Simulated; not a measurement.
# From PBE to G0W0: MoSi2N4/MoSi2N4 (MoSi2N4 type bilayer), part 3 of 3

Wanted: the fundamental gap of MoSi2N4/MoSi2N4 (MoSi2N4 type bilayer) with a many-body correction, and what it costs.

PBE, then G0W0 on it, plane waves, PAW. Known limits of the many-body steps: not at the basis limit; coarse mesh for a sheet; no spin-orbit coupling.

So far. Step 3 (The PBE band structure): The gap is indirect, with the least direct gap 0.34 eV higher. Step 4 (One-shot GW): The gap on the mesh goes from 1.75 eV to 2.52 eV, a correction of +0.78 eV. Between the two edge states, bare exchange in place of the xc potential would open the gap by 5.46 eV, and correlation takes back 4.68 eV.

## 5. What spin-orbit coupling does to the gap

Spin-orbit coupling can split or shift the edges; a non-collinear run measures by how much.

This step: DFT, PBE with spin-orbit coupling, plane waves, PAW; PAW set soft_1.

Input file input.yaml:

```yaml
crystal:
  lattice:
    - [2.8930289679, 0.0, 0.0]
    - [-1.4465144839, 2.5054365801, 0.0]
    - [0.0, 0.0, 57.9]
  atoms:
    - { symbol: Mo, position: [0.0, 0.0, 0.4107182548] }
    - { symbol: "N", position: [0.3333333333, 0.6666666667, 0.4321850599] }
    - { symbol: "N", position: [0.3333333333, 0.6666666667, 0.3892432908] }
    - { symbol: Si, position: [0.3333333333, 0.6666666667, 0.4622225449] }
    - { symbol: Si, position: [0.3333333333, 0.6666666667, 0.3591929791] }
    - { symbol: "N", position: [0.6666666667, 0.3333333333, 0.4710100508] }
    - { symbol: "N", position: [0.6666666667, 0.3333333333, 0.3503666239] }
    - { symbol: Mo, position: [0.3333333333, 0.6666666667, 0.5892817452] }
    - { symbol: "N", position: [0.0, 0.0, 0.6107567092] }
    - { symbol: "N", position: [0.0, 0.0, 0.5678149401] }
    - { symbol: Si, position: [0.0, 0.0, 0.6408070209] }
    - { symbol: Si, position: [0.0, 0.0, 0.5377774551] }
    - { symbol: "N", position: [0.6666666667, 0.3333333333, 0.6496333761] }
    - { symbol: "N", position: [0.6666666667, 0.3333333333, 0.5289899492] }
  periodic: [true, true, false]
kpoints:
  mp_grid: { grid: [9, 9, 1] }
  band_path:
    path: [[0.0, 0.0, 0.0], [0.5, 0.0, 0.0], [0.3333333333, 0.3333333333, 0.0]]
    npoints: 1
hamiltonian:
  xc: pbe
  pseudopotentials: { kind: paw_fr, paw: { folder: soft_1 } }
scf:
  occupations: { method: fixed }
  n_extra_bands: 16
magnetization:
  noncollinear: true
  spin_orbit: true
output:
  eigenvalues: true
  forces: true
  stress: true
```

The run is started by

```
dft run input.yaml --threads 8 --pin off --max-ram 17510MiB --backend cpu --events-out ev --progress --plain --runs-dir out
```

Numbers of over 12 decimals in the logs are rounded to 6 here.

Output:

```text
[...]
non-collinear run that drives no moment, with spin-orbit: no starting moment large enough to seed its density (crystal.atoms[].spin), no starting occupations that ask for one, no magnetisation constraint and no magnetic field, so the semilocal B_xc is pinned to zero
Crystal: 14 atoms, lattice volume = 419.677 Å³
Basis set: ecut = 420 eV, 8173 PW (Γ), exchange–correlation on 40×40×800 points (8 copies of the dense FFT grid, shifted against one another)
Bands: 100, of which v1, the nominal top of the filled ones, is band 84 counted from 1 (83 counted from 0)
Symmetry: 12 space group operations + 12 with time reversal
[...]
k-points: 12 of 81
Projection manifold: j_resolved (fully-relativistic pseudo-atomic orbitals)
[...]
SCF iter   1: F=—  HF=-15562.051944 eV  |F-HF|=—  |Δ(HF+E_count)|=         —  Δρ=1.22e-1  dr2=7.32e1  dr2_m=0.00e0 (ungated)  ethr=3.10e-3  |M|=0.00e0 ∫|m|=0.00e0 μB  |m|>n=0.0e0 m-floor=0.0e0 τ_xc=0.0e0  β_m=0.30  ⟨swp⟩=8.0  Hψ=4363  notcnv=0  defer=136
[...]
spin=Noncollinear: Resta preconditioning applied to the charge; magnetization (m_x, m_y, m_z) channels mix plain (no charge-response kernel on spin).
SCF iter   2: F=—  HF=-15544.191432 eV  |F-HF|=—  |Δ(HF+E_count)|=    1.79e1  Δρ=4.01e-2  dr2=6.59e0  dr2_m=0.00e0 (ungated)  ethr=3.10e-3  |M|=0.00e0 ∫|m|=0.00e0 μB  |m|>n=0.0e0 m-floor=0.0e0 τ_xc=0.0e0  β_m=0.34  ⟨swp⟩=6.2  Hψ=2136  notcnv=0  defer=126
[...]
Free energy (F): -15542.532755 eV
[...]
Internal energy: -15542.532755 eV  (E = F + TS)
E sigma→0 (E₀):  -15542.532755 eV
Fermi energy:    -5.344391 eV
[...]
--- Forces (eV/Å), atoms counted from 1 ---
  atom   1  Mo     0.00000000    -0.00000000    -0.01302215
  atom   2  N      0.00000000    -0.00000000     0.01097444
  atom   3  N      0.00000000    -0.00000000    -0.01825858
  atom   4  Si     0.00000000     0.00000000     0.04509700
  atom   5  Si     0.00000000    -0.00000000    -0.12957687
  atom   6  N     -0.00000000     0.00000000     0.02542780
  atom   7  N     -0.00000000     0.00000000    -0.06771284
  atom   8  Mo    -0.00000000     0.00000000     0.01302215
  atom   9  N     -0.00000000     0.00000000     0.01825858
  atom  10  N     -0.00000000     0.00000000    -0.01097444
  atom  11  Si    -0.00000000     0.00000000     0.12957687
  atom  12  Si    -0.00000000     0.00000000    -0.04509700
  atom  13  N      0.00000000     0.00000000     0.06771284
  atom  14  N      0.00000000    -0.00000000    -0.02542780
  max |Σ_I F_I| component: 6.94e-17 eV/Å
--- 2D stress c σ (N/m, compression-positive) ---
        8.881992       0.000000       0.000000
        0.000000       8.881992       0.000000
        0.000000       0.000000       0.000000
  P = ½ c Tr σ = 8.8820 N/m
--- Band table (eV; the first three rows and the last of 12) ---
  k-point 0: bands = [... 80 lower, -5.4079, -5.4079, -5.3444, -5.3444, -2.6102, -2.6102, -2.6101, -2.6101, ... 12 higher]
  k-point 1: bands = [... 80 lower, -5.6439, -5.6439, -5.6159, -5.6159, -2.7710, -2.7710, -2.7177, -2.7177, ... 12 higher]
  k-point 2: bands = [... 80 lower, -6.3464, -6.3464, -6.3381, -6.3381, -2.7081, -2.7081, -2.6814, -2.6814, ... 12 higher]
  k-point 11: bands = [... 80 lower, -5.7640, -5.7640, -5.6325, -5.6325, -3.5981, -3.5981, -3.5953, -3.5953, ... 12 higher]
[key lines of the parts left out:]
SCF converged after 12 iterations
Magnetization: |M| = 0.0000 μB,  M = (+0.0000, +0.0000, +0.0000) μB
```

Wall time 35 s (8 threads of Arm Neoverse V2, shared host); peak memory 4.8 GiB.

This step gave:

```yaml
gap: 1.746 eV
valence_top_at: Γ
conduction_bottom_at: K
least_direct_gap: 2.034 eV
cell_height: 57.9 Å
thickness_between_outer_atoms: 17.33 Å
ionisation_potential_top_face: 5.344 eV
electron_affinity_top_face: 3.598 eV
```

The gap is that of PBE.

With spin-orbit coupling the PBE gap goes from 1.749 eV to 1.746 eV, a change of −0.003 eV, read at the same corners and edge points and on the mesh. Added to the G0W0 gap, 2.524 eV, it gives 2.521 eV.

## 6. What came out

- PBE gap: 1.75 eV, indirect
- G0W0 gap on the mesh: 2.52 eV, from k = Γ to k = (0.333, 0.333, 0.000)
- with the spin-orbit change: 2.52 eV
- GW settings: 6×6×1 mesh, 388 empty bands, screening to 55 eV, PAW set soft_1 files
- known limits: not at the basis limit; coarse mesh for a sheet

What this shows: The correction moves the gap on the mesh from 1.75 eV to 2.52 eV (+0.78 eV): the valence edge shifts by +0.32 eV and the conduction edge by +1.10 eV on the run's own scale; in a sheet such absolute shifts are far from their band limit. Z is 0.76 and 0.76 at the edges, as usual for well-defined quasiparticles. The GW step took 2 min, about 17 times the 7.2 s of the PBE step. The run is at finite bands, cutoff and mesh; with a second rung (198 bands and 30 eV gave 2.58 eV, 430 bands and 55 eV 2.52 eV), a line in one over the bands estimates the limit at 2.47 eV on this mesh. The mesh in the plane is coarse for a sheet; gap and any exciton binding can still move on denser ones.

[Paths, hosts, dates, memory and timing lines, banners, echoed tables and standing remarks are left out of the program output.]

[Logs are printed without paths, hosts, clocks, repeated set-up lines and the standing remarks that a program may print on its own settings, such as how far it seeks lower states.]

[Runs of the session that timed out or met a known fault of the program may be left out.]

[Cells called generated may have been cut or substituted from an entry of the Crystallography Open Database or the Materials Project.]

[Hosts, paths, dates, database ids (printed as entryN), source tags and the programs' standing remarks are cut or masked in the printed files.]
